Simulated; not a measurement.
Computed results, one entry a study.

```
! title: RbVS3 (model cell, started as cubic perovskite with V in the octahedra): the cell at rest
! method: DFT PBEsol, scalar-relativistic, plane waves, PAW; PAW set soft_1
! program: unnamed code
! settings of one run: cutoff 420 eV, 8×8×8 k-mesh, Methfessel-Paxton occupations, smearing width 0.2 eV, PAW set soft 1
! cost: 3 runs, 10 s in all on 4 threads of Arm Neoverse V1, shared host (the runs of this entry)
! notes: The structure was built from a prototype and need not be the compound’s stable phase. The runs are without spin polarisation, although V often carries a moment. The PAW files were made for PBE and serve the other functionals too. The starting cell was built on a prototype and not taken from a measurement, so the phase need not exist.
! space group after relaxation (within 0.01 Å): Pm-3m
! lattice constant a: 4.643 Å
! lattice constant b: 4.643 Å
! lattice constant c: 4.643 Å
! volume per atom: 20.0 Å³
CELL_PARAMETERS angstrom
4.64266 0.00000 0.00000
0.00000 4.64266 0.00000
0.00000 0.00000 4.64266
ATOMIC_POSITIONS crystal
Rb 0.00000 0.00000 0.00000
V 0.50000 0.50000 0.50000
S 0.50000 0.50000 0.00000
S 0.50000 0.00000 0.50000
S 0.00000 0.50000 0.50000
```

[Logs are printed without paths, hosts, clocks, repeated set-up lines and the standing remarks that a program may print on its own settings, such as how far it seeks lower states.]

[Hosts, paths, dates, database ids (printed as entryN), source tags and the programs' standing remarks are cut or masked in the printed files.]
